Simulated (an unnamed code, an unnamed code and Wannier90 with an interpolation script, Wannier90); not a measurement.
# PtS2 (1T monolayer): quasiparticle bands by Wannier interpolation

G0W0 gives levels on a mesh alone; what do the bands of PtS2 (1T monolayer) look like between the points?

Main program and level: unnamed code; PBEsol, Wannier functions and G0W0, plane waves, PAW.

## 1. Set-up

The cell holds 3 atoms: 1 Pt and 2 S. Its edges and angles: a = 3.538 Å, b = 3.538 Å, c = 28.100 Å, α = 90.0°, β = 90.0°, γ = 120.0°. Vacuum lies along c.

The structure was relaxed with PBEsol. The structure was generated from a model, not taken from a measurement. The runs that relaxed it are not among those shown. Spin-orbit coupling is left out unless a step names it. The default PAW set here is soft_2. Its files were made with PBE. The Coulomb interaction is cut off across the vacuum.

## 2. PBEsol bands

The cheap functional maps the bands first; the places of the edges decide which points the dearer methods must see.

This step: DFT, PBEsol, plane waves, PAW.

Contents of input.yaml:

```yaml
crystal:
  lattice:
    - [3.537675822, 0.0, 0.0]
    - [-1.768837911, 3.0637171322, 0.0]
    - [0.0, 0.0, 28.1]
  atoms:
    - { symbol: Pt, position: [0.0, 0.0, 0.5] }
    - { symbol: S, position: [0.3333333333, 0.6666666667, 0.5432417398] }
    - { symbol: S, position: [0.6666666667, 0.3333333333, 0.4567582602] }
  periodic: [true, true, false]
kpoints:
  mp_grid: { grid: [12, 12, 1] }
  band_path:
    path:
      - [0, 0, 0]
      - [0.5, 0, 0]
      - [0.3333333333333, 0.3333333333333, 0]
      - [0, 0, 0]
    npoints: 10
hamiltonian:
  xc: pbesol
scf:
  occupations: { method: fermi_dirac, width: 0.02 }
  n_extra_bands: 149
output:
  eigenvalues: true
  forces: true
  stress: true
  fatbands: true
  write_density: true
  write_potential: true
  elf: true
  volumetric_format: npy
```

Command:

```console
> dft run input.yaml --threads 12 --pin off --max-ram 22118MiB --backend cpu --events-out ev --progress --plain --runs-dir out
```

Numbers of over 12 decimals in the logs are rounded to 6 here.

Log:

```text
scf.n_extra_bands = 149 over 15 filled bands (N_el = 30.0): the run solves 164 bands
Engine: dft, aarch64-unknown-linux-gnu
Pseudopotentials: kind: paw
Pseudopotential: Pt, paw, valence charge 18, recommended cutoff 420 eV (normal), Pt.paw
Pseudopotential: S, paw, valence charge 6, recommended cutoff 420 eV (normal), S.paw
Functional definition: PBEsol
  exchange = pbesol_x
  correlation = pbesol_c
Crystal: 3 atoms, lattice volume = 304.560 Å³
Basis set: ecut = 420 eV, 5919 PW (Γ), exchange–correlation on 48×48×384 points (8 copies of the dense FFT grid, shifted against one another)
Bands: 164, of which v1, the nominal top of the filled ones, is band 15 counted from 1 (14 counted from 0)
Symmetry: 12 space group operations
Space group: P-3m1 (ITA 164), of the structure as read, at distance tolerance 6.7e-5 Å
k-points: 19 of 144
Non-local potential: Pt, projectors of the file, l = 0: 3, l = 1: 2, l = 2: 2, l = 3: 1
Non-local potential: S, projectors of the file, l = 0: 2, l = 1: 2, l = 2: 2
PAW form: soft (Blöchl's): semilocal exchange-correlation on the pseudo side does not see the compensation charge
PAW frozen core: Pt, regenerated for the run's functional, and the local potential with it (the file was generated under x = pbe(κ = 0.804, μ = 0.219515), c = pbe(β = 0.066725))
PAW frozen core: S, regenerated for the run's functional, and the local potential with it (the file was generated under x = pbe(κ = 0.804, μ = 0.219515), c = pbe(β = 0.066725))
PAW one-centre angular grid: Pt, 590 points (default); XC on 64 Gauss nodes
PAW one-centre angular grid: S, 110 points (default); XC on 64 Gauss nodes
Initial density: superposition of atomic densities (neutral atoms: chi_scale 0, normalization atom), corrected by the library's trained network
Initial wavefunctions: pseudopotential atomic-orbital guess
Functional: x = pbesol(κ = 0.804, μ = 0.123457), c = pbesol(β = 0.046)
SCF iter   1: F=—  HF=-14154.822554 eV  |F-HF|=—  |Δ(HF+E_count)|=         —  Δρ=1.96e-3  dr2=2.03e-2  ethr=1.77e-3  ⟨swp⟩=7.2  Hψ=18949  notcnv=0  defer=2212
preconditioner: auto → none  [insulator: Δε(μ)=1.757 eV  Ē_g=31.393 eV  σ=0.020 eV  W_gap=1.00  n_scr=16 (ndim 8)  ℏωp=10.0 eV  f_vac=0.779  D(μ)=0.00/eV (n_scr^D=0)  ε∞_Penn≈1.1]
SCF iter   2: F=—  HF=-14154.822010 eV  |F-HF|=—  |Δ(HF+E_count)|=   5.44e-4  Δρ=2.00e-3  dr2=2.22e-2  ethr=6.75e-5  ⟨swp⟩=3.5  Hψ=4097  notcnv=0  defer=2715
SCF iter   3: F=—  HF=-14154.818474 eV  |F-HF|=—  |Δ(HF+E_count)|=   3.54e-3  Δρ=7.20e-4  dr2=2.29e-3  ethr=6.75e-5  ⟨swp⟩=2.5  Hψ=717  notcnv=0  defer=2715
SCF iter   4: F=—  HF=-14154.818360 eV  |F-HF|=—  |Δ(HF+E_count)|=   1.13e-4  Δρ=2.19e-4  dr2=9.96e-5  ethr=7.65e-6  ⟨swp⟩=3.2  Hψ=858  notcnv=0  defer=2715
SCF iter   5: F=—  HF=-14154.818498 eV  |F-HF|=—  |Δ(HF+E_count)|=   1.37e-4  Δρ=4.77e-5  dr2=4.02e-6  ethr=3.32e-7  ⟨swp⟩=2.6  Hψ=2181  notcnv=0  defer=2715
SCF iter   6: F=—  HF=-14154.818503 eV  |F-HF|=—  |Δ(HF+E_count)|=   5.58e-6  Δρ=1.02e-5  dr2=1.93e-7  ethr=1.34e-8  ⟨swp⟩=3.2  Hψ=1267  notcnv=0  defer=2715
SCF iter   7: F=-14154.818503 eV  HF=-14154.818503 eV  |F-HF|=3.55e-9  |Δ(HF+E_count)|=   9.85e-8  Δρ=2.55e-6  dr2=2.03e-8  ethr=3.33e-10  ⟨swp⟩=38.1  Hψ=49258  notcnv=0
SCF 1 converged in 7 iterations: F = -14154.818503 eV  dr2 = 2.03e-8
[...]
NSCF: frozen V_eff on 31 k-points
WARN: The output density's exchange-correlation potential varies sharply where the density is thin. Do not read a vacuum level from v_tot or v_xc, or from such a field of the output density. On a cell that repeats whose density bears no net charge and no dipole along the vacuum's axis use v_es (v_loc + v_h of the components); under efield.dipole_correction with no amplitude use v_es + v_field, which holds any externa [...]
SCF converged after 7 iterations
Free energy (F): -14154.818503 eV
Harris-Foulkes:  -14154.818503 eV  (|F-HF|=3.55e-9)
Internal energy: -14154.818503 eV  (E = F + TS)
E sigma→0 (E₀):  -14154.818503 eV
Fermi energy:    -5.453009 eV
--- Per-component energies (eV) ---
  E_band       = -810.920356
  E_kinetic    = 850.374216
  E_local      = -47274.696063  (includes V_loc(G=0)·N_el)
  E_nonlocal   = 258.606095
  E_hartree    = 23065.961319
  E_xc         = -452.278496
  E_vxc        = -476.710653  (∫ρ·V_xc dr)
  E_paw        = -10484.042845  (= ΣΔE_a)
  E_vpaw       = -300.426173  (= ΣTr[D̂ρ^β])
  E_aug_tail   = 0.000181  (compensation charges beyond the density's cutoff)
  E_ewald      = 19880.846211
  E_core_change = 0.410880  (= ΣΔE_core)
  E_smearing   = -0.000000  (= −TS)
  E_closure    = -0.000000  (closes the sum)
  Σ components = -14154.818503   (vs F -14154.818503, Δ=0.00e0)
--- Forces (eV/Å), atoms counted from 1 ---
  atom   1  Pt     0.00000000    -0.00000000     0.00000000
  atom   2  S      0.00000000    -0.00000000     0.00777170
  atom   3  S      0.00000000     0.00000000    -0.00777170
  max |Σ_I F_I| component: 8.67e-19 eV/Å
--- 2D stress c σ (N/m, compression-positive) ---
       -0.039479      -0.000000       0.000000
       -0.000000      -0.039479       0.000000
        0.000000       0.000000       0.000000
  P = ½ c Tr σ = -0.0395 N/m
--- Band table (eV; the first three rows and the last of 19) ---
  k-point 0: bands = [... 11 lower, -7.1430, -7.0706, -6.6420, -6.6420, -3.0320, -3.0320, -0.8463 (-0.8468°), -0.6579 (-0.6584°), ... 145 higher]
  k-point 1: bands = [... 11 lower, -7.5664, -6.9263, -6.5984, -6.4456, -3.4939, -3.1606, -0.6362 (-0.6370°), -0.3999 (-0.4020°), ... 145 higher]
  k-point 2: bands = [... 11 lower, -8.1256, -6.6294, -6.5790, -6.3798, -4.2856, -3.3977, -0.1499 (-0.1517°), 0.0108 (0.0067°), ... 145 higher]
  k-point 18: bands = [... 11 lower, -8.9536, -8.7036, -7.0952, -7.0952, -4.1725, -4.1725, 0.6113, 2.6438, ... 145 higher]
  ° read free of the cell's end (the report's vacuum.weakly_bound_levels)
```

Elapsed: 19 s, on 12 threads of Arm Neoverse V1, shared host; peak memory 2.6 GiB.

Numbers from this step:

```yaml
filled_bands: 15
gap: 1.782 eV
valence_top_at: k = (0.167, 0.167, 0.000)
conduction_bottom_at: k = (0.000, 0.250, 0.000)
least_direct_gap: 1.937 eV
```

The gap is indirect, with the least direct gap 0.15 eV higher.

The electronic bands at the labelled points (eV, zero at the top of the highest nominally filled band):

| point | band 12 | band 13 | band 14 | band 15 | band 16 | band 17 | band 18 | band 19 |
| --- | --- | --- | --- | --- | --- | --- | --- | --- |
| Γ | -0.79 | -0.72 | -0.29 | -0.29 | 3.32 | 3.32 | 5.50 | 5.69 |
| halfway | -2.10 | -0.44 | -0.43 | -0.15 | 1.78 | 2.85 | 6.16 | 6.85 |
| M | -2.22 | -2.12 | -1.75 | -1.44 | 2.91 | 3.08 | 5.52 | 6.62 |
| halfway | -2.37 | -2.32 | -1.15 | -0.79 | 2.33 | 2.68 | 6.26 | 7.77 |
| K | -2.61 | -2.36 | -0.75 | -0.75 | 2.18 | 2.18 | 6.96 | 8.99 |
| halfway | -2.16 | -0.84 | -0.51 | 0.00 | 2.10 | 2.20 | 6.94 | 7.04 |
| Γ | -0.79 | -0.72 | -0.29 | -0.29 | 3.32 | 3.32 | 5.50 | 5.69 |

ELF in the ca plane at fractional y = 0.000, with atoms of Pt within 0.2 Å of it. It is the smooth field of the valence electrons, not physical close to the nuclei.

Values, 5 rows by 16 columns, each cell a mean:
```
0.00 0.00 0.00 0.00 0.00 0.00 0.05 0.25 0.56 0.44 0.15 0.02 0.00 0.00 0.00 0.00
0.00 0.00 0.00 0.00 0.00 0.05 0.33 0.50 0.31 0.39 0.48 0.20 0.02 0.00 0.00 0.00
0.00 0.00 0.00 0.00 0.00 0.12 0.55 0.65 0.28 0.46 0.67 0.37 0.04 0.00 0.00 0.00
0.00 0.00 0.00 0.00 0.00 0.03 0.22 0.40 0.35 0.36 0.36 0.12 0.01 0.00 0.00 0.00
0.00 0.00 0.00 0.00 0.00 0.00 0.03 0.26 0.63 0.51 0.14 0.01 0.00 0.00 0.00 0.00
```
Columns run along c (16.0 Å, from fractional 0.19 to 0.76 of the cell), rows up along a (3.5 Å). Atoms in or near the plane, at fractional coordinates: Pt at (0.50, 0.00).

Valence density in the ca plane at fractional y = 0.000, with atoms of Pt within 0.2 Å of it. It is the smooth field of the valence electrons, not physical close to the nuclei.

Ten steps, logarithmic in the rise over the least value, from '0' (0 e/Å³) to '9' (11 e/Å³), each cell a mean:
```
00000000000000000001247998631000000000000000
00000000000000000001235776421000000000000000
00000000000000000011233443322100000000000000
00000000000000000012332222332110000000000000
00000000000000000012332222332210000000000000
00000000000000000012233333332100000000000000
00000000000000000001234554321100000000000000
00000000000000000001236887521000000000000000
00000000000000000001248999631000000000000000
```
Columns run along c (16.0 Å, from fractional 0.19 to 0.76 of the cell), rows up along a (3.5 Å). Atoms in or near the plane, at fractional coordinates: Pt at (0.50, 0.00).

## 3. Overlaps and projections on 24×24×1

This step: overlaps and projections of PBEsol states for Wannier90, plane waves, PAW.

input.yaml, the sections that differ from step 2:

```yaml
kpoints:
  mp_grid: { grid: [12, 12, 1] }
scf:
  occupations: { method: fixed }
  n_extra_bands: 149
output:
  wannier:
    kmesh: [24, 24, 1]
    projections: [{ species: Pt, l: d, shell: 5 }, { species: S, l: p, shell: 3 }]
    minimise: false
    seedname: w
    disentanglement: { window: [-13.1, -1.07], frozen_window: [-13.1, -4.07] }
# crystal, hamiltonian: as in step 2
```

Log:

```text
[...]
Crystal: 3 atoms, lattice volume = 304.560 Å³
Basis set: ecut = 420 eV, 5919 PW (Γ)
Bands: 164, of which v1, the nominal top of the filled ones, is band 15 counted from 1 (14 counted from 0)
Symmetry: 12 space group operations
[...]
k-points: 19 of 144
[...]
k-point 2: bands = [... 11 lower, -8.1256, -6.6294, -6.5790, -6.3798, -4.2856, -3.3977, -0.1514 (-0.1534°), 0.0075 (0.0029°), ... 145 higher]
  k-point 18: bands = [... 11 lower, -8.9536, -8.7036, -7.0952, -7.0952, -4.1725, -4.1725, 0.6113, 2.6438, ... 145 higher]
  ° read free of the cell's end (the report's vacuum.weakly_bound_levels)
  °? not known for the slab's own: over its row's bound_up_to_ev there, or no deeper under its free states than its continued_xc_part_ev in size
[key lines of the parts left out:]
SCF converged after 7 iterations
Free energy (F): -14154.818583 eV
Fermi energy:    -6.348494 eV
```

It took 99 s on 12 threads; peak memory 9.9 GiB.

[end of part 1 of 3]

[Paths, hosts, dates, memory and timing lines, banners, echoed tables and standing remarks are left out of the program output.]

[Logs are printed without paths, hosts, clocks, repeated set-up lines and the standing remarks that a program may print on its own settings, such as how far it seeks lower states.]

[Runs of the session that timed out or met a known fault of the program may be left out.]

[Hosts, paths, dates, database ids (printed as entryN), source tags and the programs' standing remarks are cut or masked in the printed files.]
